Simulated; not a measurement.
## Stack of honeycomb ZnO under Hf2CO2 MXene, shifted by a third of the diagonal in a perpendicular field

Wanted: the out-of-plane response of the stack of honeycomb ZnO under Hf2CO2 MXene, shifted by a third of the diagonal. A positive field points along +c.

Program: an electronic-structure code. Level of theory: plane-wave DFT, PBE-D3(BJ), built-in PAW. Results are calculated unless marked as measured.

Most raw output is cut from this account.

## Step 1: The structure

The cell holds 7 atoms: 3 O, 1 Zn, 2 Hf and 1 C. Cell: a = 3.289 Å, b = 3.290 Å, c = 46.753 Å, α = 90.0°, β = 90.0°, γ = 120.0°. Regions: layer 1: honeycomb ZnO, 2 atoms (1 O and 1 Zn); layer 2: Hf2CO2 MXene, 5 atoms (2 O, 2 Hf and 1 C). Vacuum lies along c.

Structure file:

```cif
data_structure
_symmetry_space_group_name_H-M 'P 1'
_symmetry_Int_Tables_number 1
_cell_length_a 3.2895
_cell_length_b 3.2895
_cell_length_c 46.7529
_cell_angle_alpha 90.000
_cell_angle_beta 90.000
_cell_angle_gamma 120.000
_cell_volume 438.13
loop_
_atom_site_label
_atom_site_type_symbol
_atom_site_fract_x
_atom_site_fract_y
_atom_site_fract_z
_atom_site_occupancy
O1 O 0.66667 0.33333 0.41602 1
Zn2 Zn 0.33333 0.66667 0.41602 1
O3 O 0.66667 0.33333 0.47804 1
Hf4 Hf 0.00000 0.00000 0.50326 1
C5 C 0.33333 0.66667 0.53101 1
Hf6 Hf 0.66667 0.33333 0.55877 1
O7 O 0.00000 0.00000 0.58398 1
```

## Step 2: Relaxation

The starting cell is a guess, so the in-plane lattice and the atoms are relaxed first, with the slab cut off from its images along the normal.

input.yaml

```yaml
crystal:
  lattice:
    - [3.2895, 0.0, 0.0]
    - [-1.64475, 2.8487905657, 0.0]
    - [0.0, 0.0, 46.7529467971]
  atoms:
    - { symbol: O, position: [0.6666666667, 0.3333333333, 0.4160165579] }
    - { symbol: Zn, position: [0.3333333333, 0.6666666667, 0.4160165579] }
    - { symbol: O, position: [0.6666666667, 0.3333333333, 0.4780447337] }
    - { symbol: Hf, position: [0.0, 0.0, 0.5032564413] }
    - { symbol: C, position: [0.3333333333, 0.6666666667, 0.5310140879] }
    - { symbol: Hf, position: [0.6666666667, 0.3333333333, 0.5587717345] }
    - { symbol: O, position: [0.0, 0.0, 0.5839834421] }
  periodic: [true, true, false]
kpoints:
  mp_grid: { grid: [12, 12, 1] }
hamiltonian:
  xc: pbe
  dispersion: d3bj
scf:
  occupations: { method: fermi_dirac, width: 0.05 }
  convergence: { dr2_threshold: 1.0e-09 }
relax:
  f_tol: 0.004
  max_steps: 90
  cell: {}
output:
  write_potential: true
  write_density: true
  volumetric_format: npy
```

On the command line:

```
> dft run input.yaml --threads 2 --pin off --max-ram 3072MiB --backend cpu --events-out ev --progress --plain --runs-dir out
```

The job ended after 8.6 min (2 threads of Intel Xeon at 2.50GHz (Skylake/Cascade Lake), shared host; peak memory 0.91 GiB).

The steps of the relaxation:

| step | energy less that of the first step (eV) | largest force component (eV/Å) | volume (Å³) |
| --- | --- | --- | --- |
| 1 | 0.0000 | 4.4422 | 438.13 |
| 2 | -0.6449 | 3.1315 | 433.11 |
| 3 | -0.9035 | 0.2918 | 437.16 |
| 4 | -0.9245 | 0.1154 | 433.82 |
| 5 | -0.9302 | 0.0325 | 431.41 |
| 6 | -0.9309 | 0.0270 | 430.84 |
| 7 | -0.9310 | 0.0013 | 430.83 |
| 8* | -0.9262 | 0.0015 | 430.83 |
| 9 | -0.9263 | 0.0018 | 430.66 |
| 10* | -0.9262 | 0.0018 | 430.66 |

Relaxation steps marked * repeat the geometry before them on a plane-wave basis chosen anew for their cell, so energy and pressure can jump there.

Forces are held to the 6 operations that the run works with; a distortion that breaks them can't arise in this run.

| cell as run | before | after | change |
| --- | --- | --- | --- |
| a (Å) | 3.289 | 3.261 | -0.9 % |
| b (Å) | 3.290 | 3.261 | -0.9 % |

The atoms that moved most (Å, along periodic axes as changes of fractional coordinates times the final cell, across vacuum about the mean position):

```
atom     dx     dy      dz  length
  O3  0.000  0.000   0.231   0.231
  O1  0.000  0.000  -0.173   0.173
 Zn2  0.000  0.000  -0.157   0.157
 Hf6  0.000  0.000   0.143   0.143
  O7  0.000  0.000  -0.097   0.097
  C5  0.000  0.000   0.065   0.065
 Hf4  0.000  0.000  -0.012   0.012
```

The lattice constant a goes from 3.289 to 3.261 Å.

## Step 3: Single point, field 0, start network

A sawtooth potential applies the field, turning back in the middle of the vacuum. With the dipole correction the typed value is the field outside the slab. The induced dipole is small, so the SCF threshold is tight.

The cell differs from the one that the last finished run ended in (c 46.753 → 25.928 Å).

input.yaml

```yaml
crystal:
  lattice:
    - [3.2613589856, 0.0, 0.0]
    - [-1.6306794928, 2.8244197324, 0.0]
    - [0.0, 0.0, 25.9281198658]
  atoms:
    - { symbol: O, position: [0.6666666667, 0.3333333333, 0.3471134832] }
    - { symbol: Zn, position: [0.3333333333, 0.6666666667, 0.3477333708] }
    - { symbol: O, position: [0.6666666667, 0.3333333333, 0.4745139883] }
    - { symbol: Hf, position: [0.0, 0.0, 0.510606388] }
    - { symbol: C, position: [0.3333333333, 0.6666666667, 0.5636463024] }
    - { symbol: Hf, position: [0.6666666667, 0.3333333333, 0.6166978947] }
    - { symbol: O, position: [0.0, 0.0, 0.6528865168] }
kpoints:
  mp_grid: { grid: [18, 18, 1] }
  band_path:
    path: [[0, 0, 0], [0.5, 0, 0], [0.33333333, 0.33333333, 0], [0, 0, 0]]
    npoints: 16
hamiltonian:
  xc: pbe
  dispersion: d3bj
scf:
  occupations: { method: fermi_dirac, width: 0.02585 }
  convergence: { dr2_threshold: 1.0e-10 }
efield:
  axis: 3
  dipole_correction: true
  ramp_position: 0.97
  ramp_width: 0.06
  amplitude: 0
output:
  dos: { projected: true, e_range: [-6, 5] }
  write_potential: true
  write_density: true
  volumetric_format: npy
  elf: true
```

The job ended after 90 s (2 threads; peak memory 0.83 GiB; 2.9 min of CPU time).

This step gave:

```
dipole along the normal            : 0.005204 e·Å
gap along the path                 : 0.6975 eV
smallest direct gap along the path : 1.645 eV
step between the vacuum levels     : -0.1021 eV
ionisation energy, upper face      : 5.093 eV
electron affinity, upper face      : 4.396 eV
ionisation energy, lower face      : 5.196 eV
gap, the smaller of path and mesh  : 0.6975 eV
```

Running mean over a fixed 2.7 Å (it still follows the layers) of the planar mean; the ramp of the sawtooth is left out. The electron's electrostatic potential energy less the Fermi level by z:

| z (Å) | electron's electrostatic potential energy less the Fermi level (eV) |
| --- | --- |
| 3.5 | 4.86 |
| 4.0 | 4.85 |
| 4.5 | 4.85 |
| 5.0 | 4.85 |
| 5.5 | 4.85 |
| 6.0 | 4.82 |
| 6.5 | 4.70 |
| 7.0 | 4.10 |
| 7.5 | 1.74 |
| 8.0 | -1.42 |
| 8.5 | -2.92 |
| 9.0 | -3.17 |
| 9.5 | -3.02 |
| 10.0 | -1.72 |
| 10.5 | 0.863 |
| 11.0 | 1.30 |
| 11.5 | -1.19 |
| 12.0 | -4.40 |
| 12.5 | -7.27 |
| 13.0 | -9.14 |
| 13.5 | -10.2 |
| 14.0 | -9.59 |
| 14.5 | -9.20 |
| 15.0 | -9.30 |
| 15.5 | -10.0 |
| 16.0 | -9.81 |
| 16.5 | -8.17 |
| 17.0 | -5.79 |
| 17.5 | -2.52 |
| 18.0 | 0.803 |
| 18.5 | 3.40 |
| 19.0 | 4.53 |
| 19.5 | 4.71 |
| 20.0 | 4.74 |
| 20.5 | 4.75 |
| 21.0 | 4.75 |
| 21.5 | 4.75 |
| 22.0 | 4.75 |
| 22.5 | 4.75 |

The density of states has structure finer than the step of the table below, so its rows give means over 0.2 eV, whole bins alone (the curve runs from -6 to 2.35 eV). Peaks (eV: height): -5.70: 23.5, -5.64: 25.0, -5.37: 13.9, -5.20: 34.0, -5.15: 24.1, -5.09: 22.8, -4.98: 25.7.

The density of states by energy, zero at the Fermi level of the run, which the smearing sets inside the gap; means over each step:

```
energy (eV)  density of states (states/eV a cell)
       -5.8                                  7.12
       -5.6                                  16.1
       -5.4                                  7.18
       -5.2                                  19.4
       -5.0                                  16.2
       -4.8                                  6.40
       -4.6                                  8.69
       -4.4                                  6.11
       -4.2                                  1.35
       -4.0                                  1.70
       -3.8                                  1.32
       -3.6                                  2.61
       -3.4                                  3.18
       -3.2                                  4.33
       -3.0                                  3.50
       -2.8                                  3.27
       -2.6                                  3.71
       -2.4                                  4.14
       -2.2                                  6.42
       -2.0                                  5.33
       -1.8                                  4.66
       -1.6                                  4.24
       -1.4                                  3.74
       -1.2                                  3.94
       -1.0                                  1.09
       -0.8                                 0.892
       -0.6                                 0.614
       -0.4                                 0.360
       -0.2                                     0
        0.0                                     0
        0.2                                     0
        0.4                                 0.494
        0.6                                  1.01
        0.8                                  1.18
        1.0                                  1.42
        1.2                                  1.96
        1.4                                  1.94
        1.6                                  1.39
        1.8                                  1.10
        2.0                                 0.850
        2.2                                 0.982
```

Projected DOS per atom over height of the atomic layer and energy from the Fermi level. Layers: ZnO O Hf C Hf O from below.

Ten even steps from '0' (0.00 states/eV) to '9' (4.43 states/eV), each cell a mean:
```
000000
000000
001010
001010
000000
000000
000000
000000
000000
300000
200200
111401
200200
100100
111211
100100
100000
020002
051115
962126
531013
531012
```
Columns: height of the atomic layer (Å) from 9.01 to 16.9 (not evenly spaced); rows upwards: energy from the Fermi level (eV) from -5.96 to 2.32.

Electronic bands along the path, in eV, zero at the Fermi level of the run, which the smearing sets inside the gap:

```
  point  band 40  band 41  band 42  band 43  band 44  band 45  band 46  band 47
      Γ    -0.62    -0.62    -0.34    -0.34     1.37     1.64     1.64     2.01
halfway    -2.10    -1.78    -1.67    -1.26     0.87     2.89     3.05     3.30
      M    -2.25    -2.12    -1.77    -1.29     0.36     2.91     4.06     4.20
halfway    -2.97    -2.71    -2.36    -1.20     1.28     3.09     3.39     3.89
      K    -3.11    -3.06    -3.06    -1.10     1.98     2.95     2.99     3.90
halfway    -2.37    -1.92    -1.83    -1.74     1.36     2.47     3.40     3.50
      Γ    -0.62    -0.62    -0.34    -0.34     1.37     1.64     1.64     2.01
```

ELF in the ca plane at fractional y = 0.333, with atoms of O and Hf within 0.2 Å of it. It is the smooth field of the valence electrons, not physical close to the nuclei.

Ten even steps from '0' (0.00) to '9' (0.84), each cell a mean:
```
00000000136776420037885211453256421210000000
00000001369989840069989621211699951000000000
00000001479759950169758831112899961000000000
00000001369989840059989621222699841000000000
00000000135665420036874212453245322210000000
00000000011222110002211222587411256531000000
00000000011111100000001332688622477641000000
00000000011221110002321222577311245531000000
```
Columns run along c (16.0 Å, from fractional 0.18 to 0.80 of the cell), rows up along a (3.3 Å). Atoms in or near the plane, at fractional coordinates: O at (0.35, 0.67), O at (0.47, 0.67), Hf at (0.62, 0.67).

Valence density in the ca plane at fractional y = 0.333, with atoms of O and Hf within 0.2 Å of it. It is the smooth field of the valence electrons, not physical close to the nuclei.

Ten steps, logarithmic in the rise over the least value, from '0' (0 e/Å³) to '9' (29 e/Å³), each cell a mean:
```
00000000000000000000123210000123211111124542
00000000000000000001355420000255521000147885
00000000000000000001366531001366531000158996
00000000000000000001245420000245421001147874
00000000000000000000122210000122211111123442
00000000000000000000011100000001122111111111
00000000000000000000011100000000123222111111
00000000000000000000011100000001122111111111
```
Columns run along c (16.0 Å, from fractional 0.04 to 0.66 of the cell), rows up along a (3.3 Å). Atoms in or near the plane, at fractional coordinates: O at (0.35, 0.67), O at (0.47, 0.67), Hf at (0.62, 0.67).

Electrostatic potential energy in the ca plane at fractional y = 0.333, with atoms of O and Hf within 0.2 Å of it. With pseudopotentials it is smooth inside the atoms' cores, unlike the true potential.

Ten even steps from '0' (-38 eV) to '9' (8 eV), each cell a mean:
```
99999999878999999877778888632368999999999999
99999996115999997103888986200036899999999999
99999994002999995001789986101026899999999999
99999997225999997214888986300037899999999999
99999999879999999877778888643468999999999999
99999998878999999876567888877788999999999999
99999998778999999876456888888889999999999999
99999999888999999886567888877788999999999999
```
Columns run along c (16.0 Å, from fractional 0.23 to 0.85 of the cell; values clipped at the 3rd and 97th percentile), rows up along a (3.3 Å). Atoms in or near the plane, at fractional coordinates: O at (0.35, 0.67), O at (0.47, 0.67), Hf at (0.62, 0.67).

The gap is 0.70 eV, with the valence edge 5.09 eV and the conduction edge 4.40 eV under the upper vacuum level. Spin-orbit coupling, left out in this run, matters for the bands of elements this heavy.

## Step 4: Atoms held, field 0.1 V/Å

input.yaml, as its differences from that of step 3:

```diff
@@ -27,7 +27,6 @@
   dipole_correction: true
-  ramp_position: 0.97
-  ramp_width: 0.06
-  amplitude: 0
+  ramp_position: 0.9426
+  ramp_width: 0.0997
+  amplitude: 0.1
 output:
-  dos: { projected: true, e_range: [-6, 5] }
   write_potential: true
@@ -35,2 +34 @@
   volumetric_format: npy
-  elf: true
```

Wall time 1.8 min (2 threads); peak memory 0.81 GiB; 3.4 min of CPU time.

The dipole is 0.0449 e·Å, 0.0396 e·Å from its value without field, and the gap 0.867 eV.

## Step 5: Single point, field -0.1 V/Å

input.yaml, as its differences from that of step 4:

```diff
@@ -29,3 +29,3 @@
   ramp_width: 0.0997
-  amplitude: 0.1
+  amplitude: -0.1
 output:
```

Wall time 1.8 min (2 threads); peak memory 0.81 GiB; 3.5 min of CPU time.

The dipole is -0.0345 e·Å, -0.0397 e·Å from its value without field, and the gap 0.529 eV.

## Step 6: Response, atoms held

This step: plane-wave DFT, PBE-D3(BJ), built-in PAW; response to a field along the normal, atoms held.

The dipoles give the slope, and the difference of two potentials shows where the field is screened.

This step gave:

| Item | Value |
| --- | --- |
| equivalent conductor thickness p/(ε₀AE) | 7.792 Å |
| distance between the outer atoms | 7.928 Å |

Table of dipole of the cell by applied field:

```csv
applied field (V/Å),dipole of the cell (e·Å)
-0.1000,-0.0345
0.0000,0.00520
0.1000,0.0449
```

Local field over the applied field, running mean. From the potentials at -0.1 and 0.1 V/Å; running mean over 2.8 Å. Local field over applied field against z:

```csv
z (Å),local field over applied field
5,0.996
6,0.964
7,0.795
8,0.486
9,0.308
10,0.413
11,0.508
12,0.380
13,0.162
14,0.0707
15,0.0699
16,0.135
17,0.361
18,0.664
19,0.910
20,0.989
21,0.999
```

Electrons, planar mean, per unit field. Table of induced electron density by z:

z (Å), induced electron density (e/Å³ per V/Å) and a bar from the least value:
```
      4.5    0.00000 ##############
      5.0    0.00001 ##############
      5.5    0.00005 ###############
      6.0    0.00014 ###############
      6.5    0.00038 ################
      7.0    0.00100 ##################
      7.5    0.00232 ########################
      8.0    0.00396 ##############################
      8.5    0.00227 #######################
      9.0    0.00006 ###############
      9.5   -0.00205 ######
     10.0   -0.00367 
     10.5   -0.00165 ########
     11.0    0.00065 #################
     11.5    0.00286 ##########################
     12.0    0.00199 ######################
     12.5    0.00169 #####################
     13.0    0.00007 ###############
     13.5    0.00008 ###############
     14.0    0.00064 #################
     14.5    0.00001 ##############
     15.0   -0.00032 #############
     15.5   -0.00051 ############
     16.0    0.00010 ###############
     16.5   -0.00095 ###########
     17.0   -0.00137 #########
     17.5   -0.00339 #
     18.0   -0.00252 #####
     18.5   -0.00104 ##########
     19.0   -0.00036 #############
     19.5   -0.00011 ##############
     20.0   -0.00003 ##############
     20.5   -0.00001 ##############
     21.0    0.00000 ##############
     21.5    0.00000 ##############
```

The smaller of the gaps on the path and on the k-mesh, counted as 0 under 0.03 eV. Table of gap by applied field:

```csv
applied field (V/Å),gap (eV)
-0.1000,0.529
0.0000,0.698
0.1000,0.867
```

By hand: between -0.1 and 0.1 V/Å the dipole changes by 0.07933 e·Å, a slope of 0.3966 e·Å²/V. A perfect conductor of thickness t has p = ε₀AEt, so t = 180.95 × 0.3966 / 9.211 = 7.79 Å (e/ε₀ = 180.95 V·Å, A in Å²).

The induced dipole is that of a conductor 7.79 Å thick.

## Step 7: Summary of results

* gap without field: 0.697 eV
* ionisation energy, upper face: 5.09 eV
* electron affinity, upper face: 4.40 eV
* step between the vacuum levels: -0.102 eV
* equivalent conductor thickness, atoms held: 7.79 Å

The induced dipole equals that of a perfect conductor 7.79 Å thick, while the outer atoms lie 7.93 Å apart; an out-of-plane ε follows only once a thickness t is chosen, by 1 − 1/ε = 7.79 Å / t. The two faces differ: the vacuum level above lies 0.10 eV lower than the one below. The gap goes from 0.70 eV to 0.53 eV at -0.1 V/Å. With the field reversed the gap is 0.87 eV at 0.1 V/Å. Semilocal functionals give gaps that are too small, and excitons are not included. Spin-orbit coupling is left out, which matters for the bands of elements this heavy. The MXene's terminations sit over the metal atoms of its far layer; the site over carbon or nitrogen, which some compounds prefer, was not run.

[Logs are printed without paths, hosts, clocks, repeated set-up lines and the standing remarks that a program may print on its own settings, such as how far it seeks lower states.]

[Hosts, paths, dates, database ids (printed as entryN), source tags and the programs' standing remarks are cut or masked in the printed files.]

[Maps of the electrostatic potential energy from the program leave out the sawtooth potential of an applied field or a dipole correction, so their vacuum need not be flat; planar profiles and work functions include it.]
